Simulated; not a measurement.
## Carriers in In3GaN4 (ordered alloy, x = 0.25, cubic ordering, run in its primitive cell, cell built by hand)

How do electrons and holes move in In3GaN4 (ordered alloy, x = 0.25, cubic ordering, run in its primitive cell, cell built by hand)? Find the band edges, their curvature and the transport coefficients against doping.

Main program and level: unnamed code; DFT r2SCAN, scalar-relativistic, plane waves, PAW; PAW set soft_1.

The structure was built from a prototype and need not be the compound's stable phase.

### Step 1. Starting point

Symmetry: P-43m, No. 215, cubic system. Conventional cell: a = 4.860 Å, b = 4.860 Å, c = 4.860 Å, α = 90.00°, β = 90.00°, γ = 90.00°. Ga has 4 N at 2.10 Å nearest. Nearest to In lie 4 N at 2.10 Å. N has 1 Ga at 2.10 Å and 3 In at 2.10 Å nearest. Farther neighbours and most contacts between anions are not listed.

Structure file:

```
Ga In N
1.0
     4.86000    0.00000    0.00000
     0.00000    4.86000    0.00000
     0.00000    0.00000    4.86000
Ga In N
1 3 4
Direct
  0.00000 0.00000 0.00000
  0.00000 0.50000 0.50000
  0.50000 0.00000 0.50000
  0.50000 0.50000 0.00000
  0.25000 0.25000 0.25000
  0.25000 0.75000 0.75000
  0.75000 0.25000 0.75000
  0.75000 0.75000 0.25000
```

### Step 2. A first look on a coarse mesh

A cheap first run: it tells metal from semiconductor and sets the mesh and the occupations of what follows.

Input file input.yaml:

```yaml
crystal:
  lattice:
    - [4.86, 0.0, 0.0]
    - [0.0, 4.86, 0.0]
    - [0.0, 0.0, 4.86]
  atoms:
    - { symbol: Ga, position: [0.0, 0.0, 0.0] }
    - { symbol: In, position: [0.0, 0.5, 0.5] }
    - { symbol: In, position: [0.5, 0.0, 0.5] }
    - { symbol: In, position: [0.5, 0.5, 0.0] }
    - { symbol: "N", position: [0.25, 0.25, 0.25] }
    - { symbol: "N", position: [0.25, 0.75, 0.75] }
    - { symbol: "N", position: [0.75, 0.25, 0.75] }
    - { symbol: "N", position: [0.75, 0.75, 0.25] }
kpoints:
  mp_grid: { grid: [4, 4, 4] }
hamiltonian:
  xc: r2scan
  pseudopotentials: { kind: paw, paw: { folder: soft_1 } }
scf:
  occupations: { method: gaussian, width: 0.1 }
output:
  forces: true
  stress: true
  eigenvalues: true
```

The run is started by

```bash
$ dft run input.yaml --threads 8 --pin off --max-ram 16384MiB --backend cpu --events-out ev --progress --plain --runs-dir out
```

Numbers of over 12 decimals in the logs are rounded to 6 here.

Output:

```text
Engine: dft, x86_64-unknown-linux-gnu
Pseudopotentials: kind: paw
Pseudopotential: Ga, paw, valence charge 13, recommended cutoff 500 eV (meta_gga), soft_1/Ga.paw
Pseudopotential: In, paw, valence charge 13, recommended cutoff 500 eV (meta_gga), soft_1/In.paw
Pseudopotential: N, paw, valence charge 5, recommended cutoff 500 eV (meta_gga), soft_1/N.paw
Functional definition: r2SCAN
  parameter k0 = 0.174
  parameter k1 = 0.065
  parameter a1 = 4.9479
  exchange = r2scan_x(k0 = k0, k1 = k1, a1 = a1)
  correlation = r2scan_c
Crystal: 8 atoms, lattice volume = 114.791 Å³
Basis set: ecut = 500 eV, 2945 PW (Γ), exchange–correlation on 144×144×144 points (64 copies of the dense FFT grid, shifted against one another)
Bands: 44, of which v1, the nominal top of the filled ones, is band 36 counted from 1 (35 counted from 0)
Symmetry: 24 space group operations
Space group: P-43m (ITA 215), of the structure as read, at distance tolerance 4.9e-5 Å
k-points: 10 of 64 (time reversal used)
Non-local potential: Ga, projectors of the file, l = 0: 2, l = 1: 2, l = 2: 3, l = 3: 1
Non-local potential: In, projectors of the file, l = 0: 2, l = 1: 2, l = 2: 2, l = 3: 1
Non-local potential: N, projectors of the file, l = 0: 2, l = 1: 2, l = 2: 1
PAW form: soft (Blöchl's): semilocal exchange-correlation on the pseudo side does not see the compensation charge
PAW frozen core: Ga, regenerated for the run's functional (the file was generated under x = pbe(κ = 0.804, μ = 0.219515), c = pbe(β = 0.066725))
PAW frozen core: In, regenerated for the run's functional (the file was generated under x = pbe(κ = 0.804, μ = 0.219515), c = pbe(β = 0.066725))
PAW frozen core: N, regenerated for the run's functional (the file was generated under x = pbe(κ = 0.804, μ = 0.219515), c = pbe(β = 0.066725))
PAW one-centre angular grid: Ga, 590 points (default); XC on 160 Gauss nodes
PAW one-centre angular grid: In, 590 points (default); XC on 160 Gauss nodes
PAW one-centre angular grid: N, 302 points (default); XC on 160 Gauss nodes
Initial density: superposition of atomic densities (chi_scale 0.1, normalization cell, long waves kept (reshape's long-wave potential 0.01 eV rms))
Initial wavefunctions: pseudopotential atomic-orbital guess
Functional: x = r2scan, c = r2scan; τ floored in thin density (d = 2e-4 eV/Å³)
SCF iter   1: F=—  HF=-22167.876923 eV  |F-HF|=—  |Δ(HF+E_count)|=         —  Δρ=8.50e-2  dr2=9.44e0  dr2_τ=1.05e0  ethr=3.10e-3  ⟨swp⟩=6.7  Hψ=1636  notcnv=0
preconditioner: auto → Resta (q_TF=auto, 2.524 Å⁻¹)  ε∞=4.3  [insulator: Δε(μ)=0.962 eV  Ē_g=16.264 eV  σ=0.100 eV  W_gap=1.00  n_scr=26 (ndim 8)  ℏωp=29.4 eV  f_vac=0.000  D(μ)=0.00/eV (n_scr^D=0)  ε∞_Penn≈4.3]
SCF iter   2: F=—  HF=-22165.904945 eV  |F-HF|=—  |Δ(HF+E_count)|=    1.97e0  Δρ=3.84e-2  dr2=1.04e0  dr2_τ=2.00e-1  ethr=3.10e-3  ⟨swp⟩=3.0  Hψ=975  notcnv=0  defer=32
SCF iter   3: F=—  HF=-22166.079164 eV  |F-HF|=—  |Δ(HF+E_count)|=   1.74e-1  Δρ=1.59e-2  dr2=2.55e-1  dr2_τ=1.53e-2  ethr=1.45e-3  ⟨swp⟩=2.0  Hψ=455  notcnv=0  defer=22
automatic band count: iteration 3 solves 43 bands in place of 44: the levels show a gap, and the empty bands left out lie too high to hold charge; the band table lists the bands solved (type scf.n_extra_bands for more)
SCF iter   4: F=—  HF=-22166.073789 eV  |F-HF|=—  |Δ(HF+E_count)|=   5.37e-3  Δρ=2.80e-3  dr2=7.76e-3  dr2_τ=5.17e-4  ethr=3.54e-4  ⟨swp⟩=2.0  Hψ=570  notcnv=0  defer=22
SCF iter   5: F=—  HF=-22166.075135 eV  |F-HF|=—  |Δ(HF+E_count)|=   1.35e-3  Δρ=1.62e-3  dr2=1.69e-3  dr2_τ=4.25e-5  ethr=1.08e-5  ⟨swp⟩=2.0  Hψ=750  notcnv=0  defer=22
SCF iter   6: F=—  HF=-22166.074868 eV  |F-HF|=—  |Δ(HF+E_count)|=   2.67e-4  Δρ=3.65e-4  dr2=1.56e-4  dr2_τ=5.21e-6  ethr=2.35e-6  ⟨swp⟩=2.0  Hψ=687  notcnv=0  defer=22
SCF iter   7: F=—  HF=-22166.074892 eV  |F-HF|=—  |Δ(HF+E_count)|=   2.40e-5  Δρ=8.39e-5  dr2=5.69e-6  dr2_τ=3.58e-7  ethr=2.17e-7  ⟨swp⟩=2.0  Hψ=725  notcnv=0  defer=22
SCF iter   8: F=—  HF=-22166.074901 eV  |F-HF|=—  |Δ(HF+E_count)|=   8.67e-6  Δρ=2.38e-5  dr2=6.47e-7  dr2_τ=3.25e-8  ethr=7.90e-9  ⟨swp⟩=2.1  Hψ=770  notcnv=0  defer=22
SCF iter   9: F=-22166.074901 eV  HF=-22166.074901 eV  |F-HF|=2.68e-9  |Δ(HF+E_count)|=   5.36e-8  Δρ=4.04e-6  dr2=2.16e-8  dr2_τ=1.94e-9  ethr=1.39e-10  ⟨swp⟩=11.2  Hψ=2060  notcnv=0
SCF 1 converged in 9 iterations: F = -22166.074901 eV  dr2 = 2.16e-8
  greatest PAW one-centre occupation: 0.994 electrons in one spin orbital (limit 2), on the Ga atom at site 0 (counted from 0), in its partial waves of l = 2
SCF converged after 9 iterations
Free energy (F): -22166.074901 eV
Harris-Foulkes:  -22166.074901 eV  (|F-HF|=2.68e-9)
Internal energy: -22166.074268 eV  (E = F + TS)
E sigma→0 (E₀):  -22166.074584 eV
Entropy (-TS):   -0.000633 eV (-0.079 meV/atom)
Fermi energy:    9.689109 eV
--- Per-component energies (eV) ---
  E_band       = -42.397554
  E_kinetic    = 1284.139165
  E_local      = -4997.035754  (includes V_loc(G=0)·N_el)
  E_nonlocal   = 1038.363128
  E_hartree    = 2323.280902
  E_xc         = -683.205748
  E_vxc        = -667.558806  (∫ρ·V_xc dr)
  E_paw        = -15245.205021  (= ΣΔE_a)
  E_vpaw       = -1387.716216  (= ΣTr[D̂ρ^β])
  E_aug_tail   = -0.000242  (compensation charges beyond the density's cutoff)
  E_vtau       = 40.854188  (kinetic-family band-sum trace: ∫τ·v_τ [+ j·A + Jᵃ·Aᵃ] dr)
  E_ewald      = -5888.536022
  E_core_change = 2.125324  (= ΣΔE_core)
  E_smearing   = -0.000633  (= −TS)
  E_closure    = 0.000000  (closes the sum)
  Σ components = -22166.074901   (vs F -22166.074901, Δ=0.00e0)
--- Forces (eV/Å), atoms counted from 1 ---
  atom   1  Ga     0.00000000    -0.00000000     0.00000000
  atom   2  In    -0.00000000     0.00000000     0.00000000
  atom   3  In    -0.00000000     0.00000000     0.00000000
  atom   4  In    -0.00000000     0.00000000    -0.00000000
  atom   5  N     -1.21592033    -1.21592033    -1.21592033
  atom   6  N     -1.21592033     1.21592033     1.21592033
  atom   7  N      1.21592033    -1.21592033     1.21592033
  atom   8  N      1.21592033     1.21592033    -1.21592033
  max |Σ_I F_I| component: 4.44e-16 eV/Å
--- Stress (GPa, compression-positive) ---
        3.669776       0.000000      -0.000000
       -0.000000       3.669776      -0.000000
        0.000000      -0.000000       3.669776
  P = ⅓ Tr σ = 3.6698 GPa (36.698 kbar)
--- Band table (eV; the first three rows and the last of 10) ---
  k-point 0: bands = [... 32 lower, 7.1493, 9.5468, 9.5468, 9.5468, 9.7955, 12.9087, 12.9087, 12.9087, ... 3 higher]
  k-point 1: bands = [... 32 lower, 7.3700, 7.9095, 9.1337, 9.1337, 11.5372, 13.1832, 13.9579, 13.9579, ... 3 higher]
  k-point 2: bands = [... 32 lower, 8.0918, 8.0918, 8.3190, 8.3190, 12.9339, 13.1116, 15.4203, 15.4203, ... 3 higher]
  k-point 9: bands = [... 32 lower, 8.6400, 8.7931, 8.7931, 8.7931, 12.4933, 13.6955, 13.6955, 13.6955, ... 3 higher]
```

Run time: 2.6 s. Hardware: 8 threads of AMD EPYC 7B13 (Zen 3), shared host; peak memory 0.75 GiB.

A gap read on the k-mesh alone can miss the band edges.

This step gave:

- free energy: -22166.0749 eV
- energy at zero smearing: -22166.0746 eV
- smearing term TS: 6.33e-4 eV
- pressure: 3.670 GPa
- energy per atom: -2770.7593 eV
- volume per atom: 14.35 Å³/atom
- VBM k: 0, 0, 0
- CBM k: 0, 0, 0
- gap on the ground-state mesh: 0.2487 eV
- direct gap on the ground-state mesh: 0.2487 eV

Force by atom:

```
atom  x (eV/Å)  y (eV/Å)  z (eV/Å)  size
 Ga1      0.00      0.00      0.00  0.00
 In2      0.00      0.00      0.00  0.00
 In3      0.00      0.00      0.00  0.00
 In4      0.00      0.00      0.00  0.00
  N5     -1.22     -1.22     -1.22  2.11
  N6     -1.22      1.22      1.22  2.11
  N7      1.22     -1.22      1.22  2.11
  N8      1.22      1.22     -1.22  2.11
```

The cell starts compressed (3.7 GPa), and the mesh shows a gap of 0.25 eV.

### Step 3. Rough relaxation

The start is far from rest, so a rough relaxation on the coarse mesh comes first.

Edit input.yaml of step 2 so:

```diff
@@ -25 +25,6 @@
   eigenvalues: true
+relax:
+  adjacent_minimum: "off"
+  f_tol: 0.05
+  max_steps: 80
+  cell: { stress_tol: 0.5 }
```

Output:

```text
[...]
Crystal: 8 atoms, lattice volume = 114.791 Å³
Basis set: ecut = 500 eV, 2945 PW (Γ), exchange–correlation on 144×144×144 points (64 copies of the dense FFT grid, shifted against one another)
Bands: 44, of which v1, the nominal top of the filled ones, is band 36 counted from 1 (35 counted from 0)
Symmetry: 24 space group operations
[...]
k-points: 10 of 64 (time reversal used)
[...]
SCF iter   1: F=—  HF=-22167.876923 eV  |F-HF|=—  |Δ(HF+E_count)|=         —  Δρ=8.50e-2  dr2=9.44e0  dr2_τ=1.05e0  ethr=3.10e-3  ⟨swp⟩=6.7  Hψ=1636  notcnv=0
[...]
SCF iter   9: F=-22166.074901 eV  HF=-22166.074901 eV  |F-HF|=2.74e-9  |Δ(HF+E_count)|=   5.39e-8  Δρ=4.05e-6  dr2=2.17e-8  dr2_τ=1.94e-9  ethr=1.39e-10  ⟨swp⟩=11.8  Hψ=2143  notcnv=0
SCF 1 converged in 9 iterations: F = -22166.074901 eV  dr2 = 2.17e-8
[...]
relax step   1: F+E_penalty+E_count = -22166.07490089 eV  Δ(F+E_penalty+E_count) = +0.000e0 eV  max|allowed force component| = 1.216e0 eV/Å  Δτ_max = 0.0000 Å  P = +3.670 GPa  Ω = 114.791 Å³  (9 SCF iters, dr2 threshold 1.00e-7 eV, accepted)
Crystal: 8 atoms, lattice volume = 117.498 Å³
[...]
iter 1 solved again at ethr=1.40e-4 eV; its pass at ethr=3.10e-3 eV (dr2=1.01e-1 eV) is discarded
[...]
SCF iter   7: F=-22166.624012 eV  HF=-22166.624012 eV  |F-HF|=8.71e-9  |Δ(HF+E_count)|=   1.08e-6  Δρ=2.27e-5  dr2=6.84e-7  dr2_τ=2.44e-8  ethr=1.11e-9  ⟨swp⟩=4.1  Hψ=2203  notcnv=0
SCF 2 converged in 7 iterations: F = -22166.624012 eV  dr2 = 6.84e-7
relax step   2: F+E_penalty+E_count = -22166.62401231 eV  Δ(F+E_penalty+E_count) = -5.491e-1 eV  max|allowed force component| = 3.340e-1 eV/Å  Δτ_max = 0.0983 Å  P = -2.066 GPa  Ω = 117.498 Å³  energy of the carried Pulay correction = -6.170e-4 eV  (7 SCF iters, dr2 threshold 8.00e-7 eV, accepted)
Crystal: 8 atoms, lattice volume = 114.421 Å³
[...]
SCF iter   7: F=-22166.662924 eV  HF=-22166.662924 eV  |F-HF|=2.05e-8  |Δ(HF+E_count)|=   2.35e-7  Δρ=9.39e-6  dr2=9.92e-8  dr2_τ=6.82e-9  ethr=1.11e-9  ⟨swp⟩=6.1  Hψ=1845  notcnv=0
SCF 3 converged in 7 iterations: F = -22166.662924 eV  dr2 = 9.92e-8
relax step   3: F+E_penalty+E_count = -22166.66292414 eV  Δ(F+E_penalty+E_count) = -3.891e-2 eV  max|allowed force component| = 1.811e-1 eV/Å  Δτ_max = 0.0499 Å  P = +1.519 GPa  Ω = 114.421 Å³  energy of the carried Pulay correction = +8.563e-5 eV  (7 SCF iters, dr2 threshold 8.00e-7 eV, accepted)
[...]
relax step   4: F+E_penalty+E_count = -22166.67798386 eV  Δ(F+E_penalty+E_count) = -1.506e-2 eV  max|allowed force component| = 1.965e-3 eV/Å  Δτ_max = 0.0161 Å  P = +0.088 GPa  Ω = 115.529 Å³  energy of the carried Pulay correction = -1.697e-4 eV  (6 SCF iters, dr2 threshold 8.00e-7 eV, accepted)
[...]
SCF iter   4: F=-22166.678155 eV  HF=-22166.678155 eV  |F-HF|=1.74e-9  |Δ(HF+E_count)|=   6.77e-8  Δρ=2.29e-6  dr2=6.22e-9  dr2_τ=2.05e-10  ethr=1.11e-11  ⟨swp⟩=5.8  Hψ=1690  notcnv=0
SCF 5 converged in 4 iterations: F = -22166.678155 eV  dr2 = 6.22e-9
relax step   5: F+E_penalty+E_count = -22166.67815524 eV  Δ(F+E_penalty+E_count) = -1.714e-4 eV  max|allowed force component| = 2.062e-3 eV/Å  Δτ_max = 0.0000 Å  P = +0.092 GPa  Ω = 115.529 Å³  stress off target by 9.18e-2 GPa  SCF on the basis re-selected at this cell (its energy is not comparable with the rows above)  (4 SCF iters)
basis re-selected at this cell: Δ(F+E_penalty+E_count) = -1.714e-4 eV, ΔP = +0.004 GPa vs the last step (what re-selecting the basis moved, of the pressure what is left beyond the Pulay correction that the steps carried, after the strain that the cell walked since its last selection, with what the two solves' SCF thresholds leave and, on support functions, any second-order correction that the steps lacked; it is no m [...]
SCF converged after 4 iterations
Free energy (F): -22166.678155 eV
[...]
Internal energy: -22166.677694 eV  (E = F + TS)
E sigma→0 (E₀):  -22166.677925 eV
Entropy (-TS):   -0.000461 eV (-0.058 meV/atom)
Fermi energy:    9.523622 eV
[...]
--- Forces (eV/Å), atoms counted from 1 ---
  atom   1  Ga    -0.00000000     0.00000000     0.00000000
  atom   2  In     0.00000000     0.00000000    -0.00000000
  atom   3  In     0.00000000     0.00000000    -0.00000000
  atom   4  In     0.00000000    -0.00000000    -0.00000000
  atom   5  N     -0.00206205    -0.00206205    -0.00206205
  atom   6  N     -0.00206205     0.00206205     0.00206205
  atom   7  N      0.00206205    -0.00206205     0.00206205
  atom   8  N      0.00206205     0.00206205    -0.00206205
  max |Σ_I F_I| component: 3.90e-17 eV/Å
--- Stress (GPa, compression-positive) ---
        0.091830      -0.000000       0.000000
       -0.000000       0.091830       0.000000
        0.000000       0.000000       0.091830
  P = ⅓ Tr σ = 0.0918 GPa (0.918 kbar)
--- Band table (eV; the first three rows and the last of 10) ---
  k-point 0: bands = [... 32 lower, 7.1887, 9.3700, 9.3700, 9.3700, 9.6435, 12.8503, 12.8503, 12.8503, ... 4 higher]
  k-point 1: bands = [... 32 lower, 7.3529, 7.7859, 9.0370, 9.0370, 11.3726, 13.0495, 13.8380, 13.8380, ... 4 higher]
  k-point 2: bands = [... 32 lower, 7.9641, 7.9641, 8.3528, 8.3528, 12.7728, 12.9104, 15.2377, 15.2377, ... 4 higher]
  k-point 9: bands = [... 32 lower, 8.6668, 8.6668, 8.7832, 8.7832, 12.5759, 13.3040, 13.3040, 13.3040, ... 4 higher]
--- Relaxed structure (4 steps of the walk, 4 accepted, 1 SCFs on fresh bases) ---
  F+E_penalty+E_count = -22166.67815524 eV   max|allowed force component| = 2.062e-3 eV/Å   (the final SCF, on the basis selected at the relaxed cell)
  cell:  # Å, volume = 115.5292 Å³
    - [4.870392, 0, 0]
    - [0, 4.870392, 0]
    - [0, 0, 4.870392]
  atoms:
    - { symbol: Ga, position: [-7.584953470063205e-19, -5.354084802397551e-19, -3.569389868265034e-19] }
    - { symbol: In, position: [-7.584953470063206e-19, 0.5, 0.5] }
    - { symbol: In, position: [0.5, -5.354084802397555e-19, 0.5] }
    - { symbol: In, position: [0.5, 0.5, -3.569389868265035e-19] }
    - { symbol: N, position: [0.234301, 0.234301, 0.234301] }
    - { symbol: N, position: [0.234301, 0.765699, 0.765699] }
    - { symbol: N, position: [0.765699, 0.234301, 0.765699] }
    - { symbol: N, position: [0.765699, 0.765699, 0.234301] }
```

It took 6.6 s on 8 threads; peak memory 0.76 GiB.

Step by step:

```
step  energy less that of the first step (eV)  largest force component (eV/Å)  pressure (GPa)  volume (Å³)
   1                                   0.0000                          1.2159            3.67       114.79
   2                                  -0.5491                          0.3340           -2.07       117.50
   3                                  -0.5880                          0.1811            1.52       114.42
   4                                  -0.6031                          0.0020            0.09       115.53
  5*                                  -0.6033                          0.0021            0.09       115.53
```

Relaxation steps marked * repeat the geometry before them on a plane-wave basis chosen anew for their cell, so energy and pressure can jump there.

Forces are held to the 24 operations that the run works with; a distortion that breaks them can't arise in this run.

```
conventional cell, symmetrised  before  after  change
                         a (Å)   4.860  4.870  +0.2 %
                         b (Å)   4.860  4.870  +0.2 %
                         c (Å)   4.860  4.870  +0.2 %
              volume (Å³/atom)   14.35  14.44  +0.6 %
```

The atoms that moved most (Å, as changes of fractional coordinates times the final cell):

```
atom      dx      dy      dz  length
  N5  -0.076  -0.076  -0.076   0.132
  N8   0.076   0.076  -0.076   0.132
  N6  -0.076   0.076   0.076   0.132
  N7   0.076  -0.076   0.076   0.132
```

Final coordinates:

```xyz
8
Lattice="4.8704 0.0000 0.0000 0.0000 4.8704 0.0000 0.0000 0.0000 4.8704" Properties=species:S:1:pos:R:3 pbc="T T T"
Ga    0.0000    0.0000    0.0000
In    0.0000    2.4352    2.4352
In    2.4352    0.0000    2.4352
In    2.4352    2.4352    0.0000
N     1.1411    1.1411    1.1411
N     1.1411    3.7293    3.7293
N     3.7293    1.1411    3.7293
N     3.7293    3.7293    1.1411
```

This step gave:

| Item | Value |
| --- | --- |
| free energy | -22166.6782 eV |
| energy at zero smearing | -22166.6779 eV |
| pressure | 0.09183 GPa |
| energy per atom | -2770.8347 eV |
| volume per atom | 14.44 Å³/atom |
| gap on the ground-state mesh | 0.2735 eV |
| direct gap on the ground-state mesh | 0.2735 eV |

The relaxation ends with a largest force component of 0.0021 eV/Å and a pressure of 0.09 GPa.

(Part 1 of 3 ends here.)

[Launcher and loader lines and one remark on files are left out of these logs.]

[Logs are printed without paths, hosts, clocks, repeated set-up lines and the standing remarks that a program may print on its own settings, such as how far it seeks lower states.]

[Hosts, paths, dates, database ids (printed as entryN), source tags and the programs' standing remarks are cut or masked in the printed files.]
